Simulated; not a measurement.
# Ba2CeSnO6 (Fm-3m): how G0W0 depends on its starting point

Aim: G0W0 for Ba2CeSnO6 (Fm-3m) on several starting functionals, at one mesh, band count and screening cutoff.

Calculated with an electronic-structure code; G0W0 on several functionals, plane waves, PAW.

In doubt: one-shot GW on d or f shells is unsure, so the values of those runs are not to be relied on.

## Step 1: Starting point

It takes space group Fm-3m (No. 225, cubic). Conventional cell: a = 8.659 Å, b = 8.659 Å, c = 8.659 Å, α = 90.00°, β = 90.00°, γ = 90.00°. Ba has 12 O at 3.06 Å nearest. Nearest to Ce lie 6 O at 2.23 Å. Nearest to Sn lie 6 O at 2.10 Å. Nearest to O lie 1 Sn at 2.10 Å and 1 Ce at 2.23 Å and 4 Ba at 3.06 Å. Farther neighbours and most contacts between anions are not listed.

The cell and positions are those that the Materials Project relaxed with its own functionals (PBE, PBE+U or r2SCAN), kept fixed. Spin-orbit coupling is left out unless a step names it.

## Step 2: G0W0 on PBEsol

G0W0 replaces the xc potential by the self-energy, built once from these orbitals. Only a window of levels is corrected, while the sums run over the empty bands that the input names. This step takes PAW set soft_1 files.

This step: G0W0 on PBEsol, plane waves, PAW; PAW set soft_1.

input.yaml

```yaml
crystal:
  lattice:
    - [0.0, 4.32948904, 4.32948904]
    - [4.32948904, 0.0, 4.32948904]
    - [4.32948904, 4.32948904, 0.0]
  atoms:
    - { symbol: Ba, position: [0.25, 0.25, 0.25] }
    - { symbol: Ba, position: [0.75, 0.75, 0.75] }
    - { symbol: Ce, position: [0.0, 0.0, 0.0] }
    - { symbol: Sn, position: [0.5, 0.5, 0.5] }
    - { symbol: O, position: [0.74212518, 0.25787482, 0.25787482] }
    - { symbol: O, position: [0.25787482, 0.74212518, 0.74212518] }
    - { symbol: O, position: [0.25787482, 0.74212518, 0.25787482] }
    - { symbol: O, position: [0.74212518, 0.25787482, 0.74212518] }
    - { symbol: O, position: [0.25787482, 0.25787482, 0.74212518] }
    - { symbol: O, position: [0.74212518, 0.74212518, 0.25787482] }
kpoints:
  mp_grid: { grid: [4, 4, 4] }
hamiltonian:
  xc: pbesol
  pseudopotentials: { kind: paw, paw: { folder: soft_1 }, xc_functional: pbe }
scf:
  occupations: { method: fixed }
gw:
  n_empty_bands: 890
  ecut_chi: 180.0
  qp_bands: [v3, c3]
  qp_kpoints: band_edges
  screening: { model: contour_deformation }
```

Run with:

```sh
$ dft run input.yaml --threads 2 --pin off --max-ram 92160MiB --backend cuda --events-out ev --progress --plain --runs-dir out --devices 1 --max-vram 13GiB
```

Numbers of over 12 decimals in the logs are rounded to 6 here.

Log:

```text
GPUs: using 1 of 1 available (devices: 1).
Engine: dft, x86_64-unknown-linux-gnu
Pseudopotentials: kind: paw
Pseudopotential: Ba, paw, valence charge 10, recommended cutoff 420 eV (normal), soft_1/Ba.paw
Pseudopotential: Ce, paw, valence charge 12, recommended cutoff 420 eV (normal), soft_1/Ce.paw
Pseudopotential: Sn, paw, valence charge 14, recommended cutoff 420 eV (normal), soft_1/Sn.paw
Pseudopotential: O, paw, valence charge 6, recommended cutoff 420 eV (normal), soft_1/O.paw
Functional definition: PBEsol
  exchange = pbesol_x
  correlation = pbesol_c
device memory: the entry about to start is reckoned to put 2.5 GiB on a device that reports 45.2 GiB free (of which the cap on the GPU budget leaves the run 13.0 GiB)
GPU FFT provider: cuFFT
GPU libraries: cuBLAS 13.8.2, cuFFT 12.4.0, cuSOLVER 12.3.4
Crystal: 10 atoms, lattice volume = 162.308 Å³
Basis set: ecut = 420 eV, 3143 PW (Γ)
Bands: 51, of which v1, the nominal top of the filled ones, is band 41 counted from 1 (40 counted from 0)
Symmetry: 48 space group operations
Space group: Fm-3m (ITA 225), of the structure as read, at distance tolerance 5.5e-5 Å
k-points: 8 of 64
Non-local potential: Ba, projectors of the file, l = 0: 3, l = 1: 2, l = 2: 2, l = 3: 2
Non-local potential: Ce, projectors of the file, l = 0: 3, l = 1: 2, l = 2: 2, l = 3: 3
Non-local potential: Sn, projectors of the file, l = 0: 2, l = 1: 2, l = 2: 2, l = 3: 1
Non-local potential: O, projectors of the file, l = 0: 2, l = 1: 2, l = 2: 1
PAW form: soft (Blöchl's): semilocal exchange-correlation on the pseudo side does not see the compensation charge
PAW frozen core: Ba, regenerated for the run's functional, and the local potential with it (the file was generated under x = pbe(κ = 0.804, μ = 0.219515), c = pbe(β = 0.066725))
PAW frozen core: Ce, regenerated for the run's functional, and the local potential with it (the file was generated under x = pbe(κ = 0.804, μ = 0.219515), c = pbe(β = 0.066725))
PAW frozen core: Sn, regenerated for the run's functional, and the local potential with it (the file was generated under x = pbe(κ = 0.804, μ = 0.219515), c = pbe(β = 0.066725))
PAW frozen core: O, regenerated for the run's functional, and the local potential with it (the file was generated under x = pbe(κ = 0.804, μ = 0.219515), c = pbe(β = 0.066725))
PAW one-centre angular grid: Ba, 194 points (default); XC on 64 Gauss nodes
PAW one-centre angular grid: Ce, 590 points (default); XC on 64 Gauss nodes
PAW one-centre angular grid: Sn, 590 points (default); XC on 64 Gauss nodes
PAW one-centre angular grid: O, 110 points (default); XC on 64 Gauss nodes
Initial density: superposition of atomic densities (chi_scale 0.1, normalization cell, long waves kept (reshape's long-wave potential 0.01 eV rms))
Initial wavefunctions: pseudopotential atomic-orbital guess
GPU buffer pool allocated for 91125 grid points (all kernels)
GPU transforms: local potential and band sums: pruned to the plane-wave sphere, on 45×45×45
Functional: x = pbesol(κ = 0.804, μ = 0.123457), c = pbesol(β = 0.046)
SCF iter   1: F=—  HF=-27542.698479 eV  |F-HF|=—  |Δ(HF+E_count)|=         —  Δρ=1.42e-1  dr2=6.11e1  ethr=3.10e-3  ⟨swp⟩=4.1  Hψ=1480  notcnv=0  defer=34
preconditioner: auto → Resta (q_TF=auto, 2.435 Å⁻¹)  ε∞=6.4  [insulator: Δε(μ)=0.195 eV  Ē_g=10.960 eV  n_scr=50 (ndim 8)  ℏωp=25.4 eV  f_vac=0.000  ε∞_Penn≈6.4]
SCF iter   2: F=—  HF=-27546.178098 eV  |F-HF|=—  |Δ(HF+E_count)|=    3.48e0  Δρ=1.17e-1  dr2=2.41e1  ethr=3.10e-3  ⟨swp⟩=4.6  Hψ=1217  notcnv=0  defer=50
SCF iter   3: F=—  HF=-27540.045516 eV  |F-HF|=—  |Δ(HF+E_count)|=    6.13e0  Δρ=6.30e-2  dr2=7.26e0  ethr=3.10e-3  ⟨swp⟩=3.6  Hψ=914  notcnv=0  defer=50
SCF iter   4: F=—  HF=-27538.200073 eV  |F-HF|=—  |Δ(HF+E_count)|=    1.85e0  Δρ=3.03e-2  dr2=3.47e0  ethr=3.10e-3  ⟨swp⟩=3.8  Hψ=1277  notcnv=0  defer=32
SCF iter   5: F=—  HF=-27538.876683 eV  |F-HF|=—  |Δ(HF+E_count)|=   6.77e-1  Δρ=9.01e-2  dr2=2.01e1  ethr=3.10e-3  ⟨swp⟩=2.1  Hψ=587  notcnv=0  defer=23  recentre
SCF iter   6: F=—  HF=-27538.675674 eV  |F-HF|=—  |Δ(HF+E_count)|=   2.01e-1  Δρ=4.08e-2  dr2=3.63e0  ethr=3.10e-3  ⟨swp⟩=3.9  Hψ=950  notcnv=0  defer=37
SCF iter   7: F=—  HF=-27538.313269 eV  |F-HF|=—  |Δ(HF+E_count)|=   3.62e-1  Δρ=3.34e-2  dr2=2.53e0  ethr=3.10e-3  ⟨swp⟩=2.8  Hψ=447  notcnv=0  defer=37
SCF iter   8: F=—  HF=-27537.883837 eV  |F-HF|=—  |Δ(HF+E_count)|=   4.29e-1  Δρ=1.75e-2  dr2=7.08e-1  ethr=3.08e-3  ⟨swp⟩=3.1  Hψ=594  notcnv=0  defer=32
SCF iter   9: F=—  HF=-27537.773388 eV  |F-HF|=—  |Δ(HF+E_count)|=   1.10e-1  Δρ=4.62e-3  dr2=4.95e-2  ethr=8.64e-4  ⟨swp⟩=2.5  Hψ=467  notcnv=0  defer=36
SCF iter  10: F=—  HF=-27537.767755 eV  |F-HF|=—  |Δ(HF+E_count)|=   5.63e-3  Δρ=3.58e-4  dr2=2.25e-4  ethr=6.04e-5  ⟨swp⟩=2.6  Hψ=719  notcnv=0  defer=48
SCF iter  11: F=—  HF=-27537.767764 eV  |F-HF|=—  |Δ(HF+E_count)|=   8.74e-6  Δρ=2.89e-4  dr2=1.90e-4  ethr=2.74e-7  ⟨swp⟩=2.0  Hψ=737  notcnv=0  defer=56
SCF iter  12: F=—  HF=-27537.767739 eV  |F-HF|=—  |Δ(HF+E_count)|=   2.48e-5  Δρ=1.90e-5  dr2=6.20e-7  ethr=2.32e-7  ⟨swp⟩=2.0  Hψ=407  notcnv=0  defer=57
SCF iter  13: F=—  HF=-27537.767740 eV  |F-HF|=—  |Δ(HF+E_count)|=   6.89e-7  Δρ=3.87e-5  dr2=3.79e-6  ethr=7.56e-10  ⟨swp⟩=2.1  Hψ=729  notcnv=0  defer=25
[...]
E_ewald      = -5500.065685
  E_core_change = 1.025292  (= ΣΔE_core)
  E_smearing   = -0.000000  (= −TS)
  E_closure    = 0.000000  (closes the sum)
  Σ components = -27537.767739   (vs F -27537.767739, Δ=0.00e0)
--- Band table (eV; the first three rows and the last of 8) ---
  k-point 0: bands = [... 37 lower, 8.0029, 8.7526, 8.7526, 8.7526, 10.9389, 11.2385, 11.2385, 11.2385, ... 6 higher]
  k-point 1: bands = [... 37 lower, 8.0407, 8.5670, 8.5670, 8.5800, 10.9391, 11.2130, 11.2130, 11.2662, ... 6 higher]
  k-point 2: bands = [... 37 lower, 8.1758, 8.2294, 8.5844, 8.5844, 10.9370, 11.1948, 11.1948, 11.2005, ... 6 higher]
  k-point 7: bands = [... 37 lower, 7.8174, 8.0378, 8.5142, 8.5142, 10.9440, 11.1940, 11.2186, 11.2186, ... 6 higher]
--- G₀W₀: contour deformation, 7 samples at zero and on the imaginary axis and 1 off it, 64 q-points, 890 empty bands' worth ---
  eigenvalues of the whole cell's RPA ε∞ on this k-mesh (on a slab, of 1 + 4πα/V) = 4.8519, 4.8519, 4.8519; static W/v taken at q = 0 is 0.206105
  band pass: the eigensolver left bands unlocked in 1 slot; of largest residual, k=6: 1 band unlocked, the lowest band 935 (counted from 1), max residual 4.32e-4 eV over all its bands; `*` marks the rows of those k-points, and any row can be off: every row's sums read bands of every k-point
  bands read: the sum over 931 bands ends inside a degenerate multiplet in 1 slot, whose members it reads at an even weight; the widest, k=7: bands 931 to 932 (counted from 1) at 1/2 each
  gw.qp_kpoints: band_edges: 8 of 8 stored k-points solved, in 1 pass; an edge of the gap read off the rows below is read off those points alone
  `?` marks the rows in doubt; gw_qp.tsv's column doubts and the gw_qp event give each row's grounds
    ik  band        ε_KS         Σx   Σc(E_QP)       V_xc       Z   E_QP_lin       E_QP  E_QP is
     0    39      8.7526   -25.3844     4.5552   -20.1729  0.7170     8.0868     8.0964  root
     0    40      8.7526   -25.3844     4.5552   -20.1729  0.7170     8.0868     8.0964  root
     0    41      8.7526   -25.3844     4.5552   -20.1729  0.7170     8.0868     8.0964  root
     0    42     10.9389   -22.5391   -13.0251   -37.5337  0.5725    13.2271    12.9085  root ?
     0    43     11.2385   -23.5410   -12.2566   -37.7131  0.5729    13.4575    13.1539  root ?
     0    44     11.2385   -23.5410   -12.2566   -37.7131  0.5729    13.4575    13.1539  root ?
     1    39      8.5670   -25.1589     4.4136   -20.0982  0.7183     7.9104     7.9200  root
     1    40      8.5670   -25.1589     4.4136   -20.0982  0.7183     7.9104     7.9200  root
     1    41      8.5800   -25.2122     4.4848   -20.0881  0.7146     7.9315     7.9408  root
     1    42     10.9391   -22.5177   -13.0055   -37.4914  0.5728    13.2248    12.9072  root ?
     1    43     11.2130   -23.4689   -12.3137   -37.7130  0.5739    13.4490    13.1434  root ?
     1    44     11.2130   -23.4689   -12.3137   -37.7130  0.5739    13.4490    13.1434  root ?
     2    39      8.2294   -24.8047     4.6690   -19.4416  0.7118     7.5231     7.5354  root
     2    40      8.5844   -26.3517     3.6354   -22.2666  0.7260     8.1310     8.1347  root
     2    41      8.5844   -26.3517     3.6354   -22.2666  0.7260     8.1310     8.1347  root
     2    42     10.9370   -22.4813   -12.9831   -37.4319  0.5733    13.2209    12.9045  root ?
     2    43     11.1948   -23.4458   -12.3438   -37.7305  0.5746    13.4423    13.1357  root ?
     2    44     11.1948   -23.4458   -12.3438   -37.7305  0.5746    13.4423    13.1357  root ?
     3    39      8.4114   -24.9802     4.3832   -19.9595  0.7158     7.7643     7.7740  root
     3    40      8.4114   -24.9802     4.3832   -19.9595  0.7158     7.7643     7.7740  root
     3    41      8.7306   -25.3191     4.5547   -20.1033  0.7169     8.0599     8.0697  root
     3    42     10.9398   -22.5187   -13.0043   -37.4907  0.5728    13.2250    12.9075  root ?
     3    43     11.2166   -23.4676   -12.2401   -37.6328  0.5746    13.4441    13.1416  root ?
     3    44     11.2166   -23.4676   -12.2401   -37.6328  0.5746    13.4441    13.1416  root ?
     4    39      8.2503   -25.4022     4.0280   -20.8401  0.7158     7.7099     7.7163  root
     4    40      8.3957   -25.7028     3.9579   -21.1925  0.7244     7.8368     7.8432  root
     4    41      8.6421   -25.4060     4.4026   -20.3619  0.7194     7.9915     8.0006  root
     4    42     10.9414   -22.5221   -12.9957   -37.4842  0.5728    13.2249    12.9078  root ?
     4    43     11.1939   -23.4734   -12.2535   -37.6679  0.5759    13.4389    13.1348  root ?
     4    44     11.2037   -23.4779   -12.3114   -37.7255  0.5745    13.4458    13.1399  root ?
     5    39      8.3595   -24.8566     4.4592   -19.7517  0.7127     7.7036     7.7139  root
     5    40      8.4833   -25.0290     4.4016   -19.9711  0.7189     7.8171     7.8272  root
     5    41      8.5872   -26.3638     3.6428   -22.2724  0.7256     8.1349     8.1386  root
     5    42     10.9419   -22.5317   -12.9990   -37.4972  0.5727    13.2256    12.9083  root ?
     5    43     11.1905   -23.4589   -12.3025   -37.7059  0.5756    13.4409    13.1349  root ?
     5    44     11.2275   -23.4943   -12.2720   -37.6870  0.5736    13.4519    13.1482  root ?
     6    39      8.1560   -25.1610     4.1116   -20.4735  0.7159     7.5723     7.5801  root *
     6    40      8.1560   -25.1610     4.1116   -20.4735  0.7159     7.5723     7.5801  root *
     6    41      8.7094   -25.2564     4.5555   -20.0346  0.7168     8.0331     8.0431  root *
     6    42     10.9387   -22.4879   -12.9859   -37.4407  0.5731    13.2220    12.9055  root * ?
     6    43     11.1868   -23.4719   -12.2317   -37.6463  0.5763    13.4327    13.1296  root * ?
     6    44     11.1868   -23.4719   -12.2317   -37.6463  0.5763    13.4327    13.1296  root * ?
     7    39      8.0378   -25.7628     3.8434   -21.3955  0.7232     7.5077     7.5139  root
     7    40      8.5142   -25.1936     4.4341   -20.1028  0.7184     7.8476     7.8576  root
     7    41      8.5142   -25.1936     4.4341   -20.1028  0.7184     7.8476     7.8576  root
     7    42     10.9440   -22.5436   -13.0027   -37.5119  0.5725    13.2271    12.9095  root ?
     7    43     11.1940   -23.4113   -12.2636   -37.6110  0.5755    13.4328    13.1301  root ?
     7    44     11.2186   -23.5243   -12.3100   -37.7648  0.5738    13.4558    13.1491  root ?
[key lines of the parts left out:]
SCF converged after 16 iterations
Free energy (F): -27537.767739 eV
Fermi energy:    8.752596 eV
```

Wall time 75 s (1 × NVIDIA H100 80GB HBM3 (shared by 6 runs) with 2 threads of AMD EPYC 7R13 (Zen 3), shared host); peak memory 2.7 GiB.

Reading the cycles: dr2 is the Hartree energy of the density residual (eV), the measure of convergence; HF is the Harris–Foulkes estimate of the energy, which meets the free energy F at convergence.

Numbers from this step:

- bands summed: 931
- RPA ε∞ on this mesh (eigenvalues): 4.852, 4.852, 4.852
- plane waves in the screening matrix: 893
- q-points in the mesh: 64
- G0W0 gap on the mesh: 4.766 eV
- k of the valence top: 0, 0.25, -0.25
- k of the conduction bottom: 0, 0, -0.5
- starting gap on the mesh: 2.184 eV
- Z at the valence top: 0.7256
- Z at the conduction bottom: 0.5733
- least direct G0W0 gap on the computed points: 4.770 eV

The gap on the mesh goes from 2.18 eV to 4.77 eV, a correction of +2.58 eV, though a band edge has moved to another state. The program marks an edge row as in doubt.

(Part 1 of 2 ends here.)

[Paths, hosts, dates, memory and timing lines, banners, echoed tables and standing remarks are left out of the program output.]

[Logs are printed without paths, hosts, clocks, repeated set-up lines and the standing remarks that a program may print on its own settings, such as how far it seeks lower states.]

[Runs of the session that timed out or met a known fault of the program may be left out.]

[Cells called generated may have been cut or substituted from an entry of the Crystallography Open Database or the Materials Project.]

[Hosts, paths, dates, database ids (printed as entryN), source tags and the programs' standing remarks are cut or masked in the printed files.]
